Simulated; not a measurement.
## SiTe2 (model cell, started as rutile): from the cell to its phonons

The cell of SiTe2 (model cell, started as rutile) is at rest. What are its phonons?

Main program and level: unnamed code; DFT r2SCAN, scalar-relativistic, plane waves, PAW.

The structure was built from a prototype and need not be the compound's stable phase.

### 1. The starting structure

The structure is tetragonal, space group P4_2/mnm (No. 136). The conventional cell has a = 6.484 Å, b = 6.484 Å, c = 4.022 Å, α = 90.00°, β = 90.00°, γ = 90.00°. Nearest to Si lie 6 Te at 2.71 to 2.77 Å. Te has 3 Si at 2.71 to 2.77 Å nearest. Farther neighbours and most contacts between anions are not listed.

### 2. Linear response at the zone centre

The cell comes from relaxations at this level that are not shown. The zone centre is the only wavevector solved here; it holds the modes that light can see, as far as symmetry allows. No field response is asked, since the mesh shows no gap.

input.yaml reads:

```yaml
crystal:
  lattice:
    - [6.4836180842, 0.0, 0.0]
    - [0.0, 6.4836180842, 0.0]
    - [0.0, 0.0, 4.0218749053]
  atoms:
    - { symbol: Si, position: [0.0, 0.0, 0.0] }
    - { symbol: Si, position: [0.5, 0.5, 0.5] }
    - { symbol: Te, position: [0.30200707, 0.30200707, 0.0] }
    - { symbol: Te, position: [0.69799293, 0.69799293, 0.0] }
    - { symbol: Te, position: [0.80200707, 0.19799293, 0.5] }
    - { symbol: Te, position: [0.19799293, 0.80200707, 0.5] }
kpoints:
  mp_grid: { grid: [6, 6, 12] }
hamiltonian:
  xc: r2scan
scf:
  occupations: { method: methfessel_paxton, width: 0.2 }
output:
  eigenvalues: true
phonons:
  method: dfpt
```

Run with:

```console
$ dft run input.yaml --threads 8 --pin off --max-ram 14336MiB --backend cpu --events-out ev --progress --plain --runs-dir out
```

Numbers of over 12 decimals in the logs are rounded to 6 here.

Log:

```text
Engine: dft, aarch64-unknown-linux-gnu
Pseudopotentials: kind: paw
Pseudopotential: Si, paw, valence charge 4, recommended cutoff 500 eV (meta_gga), Si.paw
Pseudopotential: Te, paw, valence charge 16, recommended cutoff 500 eV (meta_gga), Te.paw
Functional definition: r2SCAN
  parameter k0 = 0.174
  parameter k1 = 0.065
  parameter a1 = 4.9479
  exchange = r2scan_x(k0 = k0, k1 = k1, a1 = a1)
  correlation = r2scan_c
Crystal: 6 atoms, lattice volume = 169.069 Å³
Basis set: ecut = 500 eV, 4307 PW (Γ), exchange–correlation on 240×240×150 points (125 copies of the dense FFT grid, shifted against one another)
Bands: 44, of which v1, the nominal top of the filled ones, is band 36 counted from 1 (35 counted from 0)
Symmetry: 16 space group operations
k-points: 220 of 432 (irreducible under 1 space group operation, time reversal used)
Non-local potential: Si, projectors of the file, l = 0: 2, l = 1: 2, l = 2: 2
Non-local potential: Te, projectors of the file, l = 0: 2, l = 1: 2, l = 2: 2, l = 3: 2
PAW form: soft (Blöchl's): semilocal exchange-correlation on the pseudo side does not see the compensation charge
PAW frozen core: Si, regenerated for the run's functional (the file was generated under x = pbe(κ = 0.804, μ = 0.219515), c = pbe(β = 0.066725))
PAW frozen core: Te, regenerated for the run's functional (the file was generated under x = pbe(κ = 0.804, μ = 0.219515), c = pbe(β = 0.066725))
PAW one-centre angular grid: Si, 302 points (default); XC on 160 Gauss nodes
PAW one-centre angular grid: Te, 590 points (default); XC on 160 Gauss nodes
Initial density: superposition of atomic densities (neutral atoms: chi_scale 0, normalization atom), corrected by the library's trained network
Initial wavefunctions: pseudopotential atomic-orbital guess
Functional: x = r2scan, c = r2scan; τ floored in thin density (d = 2e-4 eV/Å³)
SCF iter   1: F=—  HF=-29255.769189 eV  |F-HF|=—  |Δ(HF+E_count)|=         —  Δρ=5.00e-3  dr2=8.07e-2  dr2_τ=8.05e-3  ethr=1.77e-3  ⟨swp⟩=7.2  Hψ=40909  notcnv=0
preconditioner: auto → Kerker (q_TF=auto, 2.366 Å⁻¹)  [metal: Δε(μ)=0.015 eV  Ē_g=8.740 eV  σ=0.200 eV  W_gap=0.06  n_scr=38 (ndim 8)  ℏωp=16.2 eV  f_vac=0.001  D(μ)=3.39/eV (n_scr^D=18)]
SCF iter   2: F=—  HF=-29255.807534 eV  |F-HF|=—  |Δ(HF+E_count)|=   3.83e-2  S|Δr|=    0.00e0  Δρ=3.05e-3  dr2=2.69e-2  dr2_τ=1.03e-4  ethr=1.12e-4  ⟨swp⟩=2.0  Hψ=13784  notcnv=0
SCF iter   3: F=—  HF=-29255.803047 eV  |F-HF|=—  |Δ(HF+E_count)|=   4.49e-3  S|Δr|=    0.00e0  Δρ=5.38e-4  dr2=4.80e-4  dr2_τ=1.26e-5  ethr=3.73e-5  ⟨swp⟩=2.0  Hψ=11703  notcnv=0
SCF iter   4: F=—  HF=-29255.803114 eV  |F-HF|=—  |Δ(HF+E_count)|=   6.73e-5  S|Δr|=    0.00e0  Δρ=2.33e-4  dr2=1.61e-4  dr2_τ=9.19e-7  ethr=6.67e-7  ⟨swp⟩=3.0  Hψ=19498  notcnv=0
SCF iter   5: F=—  HF=-29255.803126 eV  |F-HF|=—  |Δ(HF+E_count)|=   1.20e-5  S|Δr|=    0.00e0  Δρ=8.54e-5  dr2=3.49e-5  dr2_τ=2.00e-7  ethr=2.24e-7  ⟨swp⟩=2.2  Hψ=11128  notcnv=0
SCF iter   6: F=—  HF=-29255.803129 eV  |F-HF|=—  |Δ(HF+E_count)|=   2.78e-6  S|Δr|=    0.00e0  Δρ=3.00e-5  dr2=3.55e-6  dr2_τ=1.63e-8  ethr=4.84e-8  ⟨swp⟩=2.0  Hψ=12425  notcnv=0
SCF iter   7: F=—  HF=-29255.803156 eV  |F-HF|=—  |Δ(HF+E_count)|=   2.72e-5  S|Δr|=    0.00e0  Δρ=9.23e-6  dr2=1.65e-7  dr2_τ=2.65e-9  ethr=4.93e-9  ⟨swp⟩=2.0  Hψ=12732  notcnv=0
SCF iter   8: F=—  HF=-29255.803156 eV  |F-HF|=—  |Δ(HF+E_count)|=   3.10e-8  S|Δr|=    0.00e0  Δρ=2.70e-6  dr2=1.34e-8  dr2_τ=4.68e-10  ethr=2.29e-10  ⟨swp⟩=3.0  Hψ=17868  notcnv=0
SCF iter   9: F=—  HF=-29255.803156 eV  |F-HF|=—  |Δ(HF+E_count)|=  9.39e-10  S|Δr|=    0.00e0  Δρ=8.18e-7  dr2=1.75e-9  dr2_τ=2.81e-11  ethr=1.86e-11  ⟨swp⟩=2.0  Hψ=17163  notcnv=0
SCF iter  10: F=—  HF=-29255.803156 eV  |F-HF|=—  |Δ(HF+E_count)|=  4.47e-10  S|Δr|=    0.00e0  Δρ=1.94e-7  dr2=9.73e-11  dr2_τ=7.31e-13  ethr=2.43e-12  ⟨swp⟩=2.0  Hψ=12809  notcnv=0
SCF iter  11: F=-29255.803156 eV  HF=-29255.803156 eV  |F-HF|=1.82e-11  |Δ(HF+E_count)|=  6.91e-11  S|Δr|=    0.00e0  Δρ=3.80e-8  dr2=2.97e-12  dr2_τ=2.56e-14  ethr=1.00e-12  ⟨swp⟩=12.8  Hψ=51254  notcnv=0
SCF 1 converged in 11 iterations: F = -29255.803156 eV  dr2 = 2.97e-12
  greatest PAW one-centre occupation: 0.997 electrons in one spin orbital (limit 2), on the Te atom at site 3 (counted from 0), in its partial waves of l = 2
DFPT response loops at Γ: preconditioner auto → Kerker (q_TF=auto, 2.366 Å⁻¹) (partly filled bands, converged f_vac=0.000); β = 1.00, the filter's whole step (`scf.mixing.beta` (0.50) is not read by the response loops under this deck's `scf.mixing.preconditioner`; to damp them name `kerker` or `kerker_dos`, under which they read `scf.mixing.beta`, and type it under 1.00, their step now; both keys bind the ground state too); Broyden in place of MSR1
SCF converged after 11 iterations
Stability not checked: this state was not tested for a lower state beside it, because cold or Methfessel-Paxton smearing, or corrected tetrahedra, fill the levels in a way that the test cannot read (fill_not_monotonic; see scf.lower_state_search)
Free energy (F): -29255.803156 eV
Harris-Foulkes:  -29255.803156 eV  (|F-HF|=1.82e-11)
Internal energy: -29255.803517 eV  (E = F + TS)
E sigma→0 (E₀):  -29255.803246 eV
Entropy (-TS):   0.000361 eV (0.060 meV/atom)
Fermi energy:    8.344207 eV
Step filling:    the computed levels leave a gap of 0.0022 eV = 0.0 smearing widths at the electron count; against every level under it full and every level over it empty, smearing changes F+E_penalty+E_count by +0.825 meV and its σ→0 estimate by +0.735 meV
--- Per-component energies (eV) ---
  E_band       = -1083.838604
  E_kinetic    = 801.014900
  E_local      = -5257.539130  (includes V_loc(G=0)·N_el)
  E_nonlocal   = -1193.894778
  E_hartree    = 3325.447240
  E_xc         = -562.332216
  E_vxc        = -544.833926  (∫ρ·V_xc dr)
  E_paw        = -19784.266267  (= ΣΔE_a)
  E_vpaw       = -1570.826685  (= ΣTr[D̂ρ^β])
  E_aug_tail   = -0.000147  (compensation charges beyond the density's cutoff)
  E_vtau       = 31.346562  (kinetic-family band-sum trace: ∫τ·v_τ [+ j·A + Jᵃ·Aᵃ] dr)
  E_ewald      = -6585.219673
  E_core_change = 0.986556  (= ΣΔE_core)
  E_smearing   = 0.000361  (= −TS)
  E_closure    = 0.000000  (closes the sum)
  Σ components = -29255.803156   (vs F -29255.803156, Δ=0.00e0)
--- Band table (eV; the first three rows and the last of 220) ---
  k-point 0: bands = [... 32 lower, 7.3473, 7.3473, 8.4306, 8.4306, 8.8177, 9.2756, 10.4549, 10.4549, ... 4 higher]
  k-point 1: bands = [... 32 lower, 6.8280, 7.7168, 8.4916, 8.4916, 9.1715, 9.2350, 10.7743, 10.7743, ... 4 higher]
  k-point 2: bands = [... 32 lower, 5.9169, 8.3202, 8.3202, 8.4108, 8.8579, 10.1906, 11.1121, 11.3737, ... 4 higher]
  k-point 219: bands = [... 32 lower, 7.1871, 7.1871, 7.6281, 7.6281, 8.2149, 8.2149, 11.8597, 11.8597, ... 4 higher]
--- Phonons (Γ-DFPT): 4 representative perturbations + reference, on 220 of 432 k-points (Σ response iterations 33) ---
  k mesh reduced under 1 symmetry operation, with k and −k counted as one. Each operation leaves every solved perturbation unchanged. A smaller set is not considered because the functional reads the kinetic-energy density
  ASR residual: 1.243e-4 → 0.000e0 eV/Å²; symmetrization residual: 2.546e-5 eV/Å²
  ASR residual per site (eV/Å²): 1.22e-4 1.22e-4 1.24e-4 1.24e-4 1.24e-4 1.24e-4
  Γ frequencies (cm⁻¹): -67.73 -67.73 -43.74 0.00 0.00 0.00 31.73 39.13 97.03 97.03 102.81 102.81 123.82 139.12 214.10 265.12 282.60 282.60
  non-analytic LO–TO correction: not included (Born effective charges unavailable; polar crystals: no LO–TO splitting at Γ)
```

The job ended after 14 min (8 threads of Arm Neoverse N1, shared host; peak memory 7.5 GiB).

The column dr2 measures how far the density is from self-consistency, as an energy; F and HF (Harris–Foulkes) agree once it is small.

This step gave:

```yaml
volume_per_atom: 28.18 Å³
gap_on_the_k_mesh: 0 eV
sum_rule_residual_before_enforcement: 1.24e-4 eV/Å²
point_group: 4/mmm
highest_optical_mode_at_the_zone_centre_no_lo_to_term: 282.6 cm⁻¹
lowest_optical_zone_centre_mode: -67.73 cm⁻¹
```

Patterns of degenerate modes are one choice out of their space. The modes at Γ (shares of kinetic energy by element, %) (negative means imaginary):

```csv
mode,frequency (cm⁻¹),symmetry,Si %,Te %
1,-67.7,Eu,51,49
2,-67.7,Eu,51,49
3,-43.7,B1g,0,100
4,0.0,acoustic,10,90
5,0.0,acoustic,10,90
6,0.0,acoustic,10,90
7,31.7,B1u,30,70
8,39.1,A2g,0,100
9,97.0,Eg,0,100
10,97.0,Eg,0,100
11,102.8,Eu,46,54
12,102.8,Eu,46,54
13,123.8,A1g,0,100
14,139.1,B2g,0,100
15,214.1,B1u,70,30
16,265.1,A2u,90,10
17,282.6,Eu,93,7
18,282.6,Eu,93,7
```

Displacements in mode 1 (-67.7 cm⁻¹), the largest set to 1:
```
Si1  0.81  0.01  0.00
Si2  1.00 -0.59  0.00
Te3 -0.19  0.32  0.00
Te4 -0.19  0.32  0.00
Te5 -0.01 -0.26  0.00
Te6 -0.01 -0.26  0.00
```

Displacements in mode 15 (214.1 cm⁻¹), the largest set to 1:
```
Si1  0.00  0.00  1.00
Si2  0.00  0.00 -1.00
Te3  0.00  0.00  0.22
Te4  0.00  0.00  0.22
Te5  0.00  0.00 -0.22
Te6  0.00  0.00 -0.22
```

Before it was imposed, the acoustic sum rule was missed by 1.2e-4 eV/Å². Small misses are needed for a sound result but don't prove that mesh and cutoff are converged. The lowest optical mode is imaginary, 67.7i cm⁻¹, so the energy falls along it.

### 3. Outcome

```
space group (within 0.01 Å)                             : P4_2/mnm
volume per atom                                         : 28.2 Å³
electronic character                                    : no gap on this mesh
highest optical mode at the zone centre (no LO-TO term) : 283 cm⁻¹
lowest optical zone-centre mode                         : -67.7 cm⁻¹
imaginary modes at Γ (the only wavevector solved)       : yes
```

In words: A zone-centre mode is imaginary (67.7i cm⁻¹), so this structure is not a minimum of the energy. The optical modes at Γ span -68 to 283 cm⁻¹ (negative means imaginary). No dispersion was computed. The highest mode in this list at Γ, 282.6 cm⁻¹, is mostly motion of Si (93 % of the kinetic energy). With no gap, or one that is small against the smearing, the frequencies hang on the k mesh and the smearing, most of all near Kohn anomalies. A semilocal functional can close a gap that the real compound would have, so the metallic treatment may be an artefact of the level. Spin-orbit coupling is left out, which can matter for the heavy elements here. The starting cell was built on a prototype and not taken from a measurement, so the phase need not exist. These are harmonic frequencies at zero temperature: anharmonic shifts, linewidths and thermal expansion are left out.

[Logs are printed without paths, hosts, clocks, repeated set-up lines and the standing remarks that a program may print on its own settings, such as how far it seeks lower states.]

[Hosts, paths, dates, database ids (printed as entryN), source tags and the programs' standing remarks are cut or masked in the printed files.]
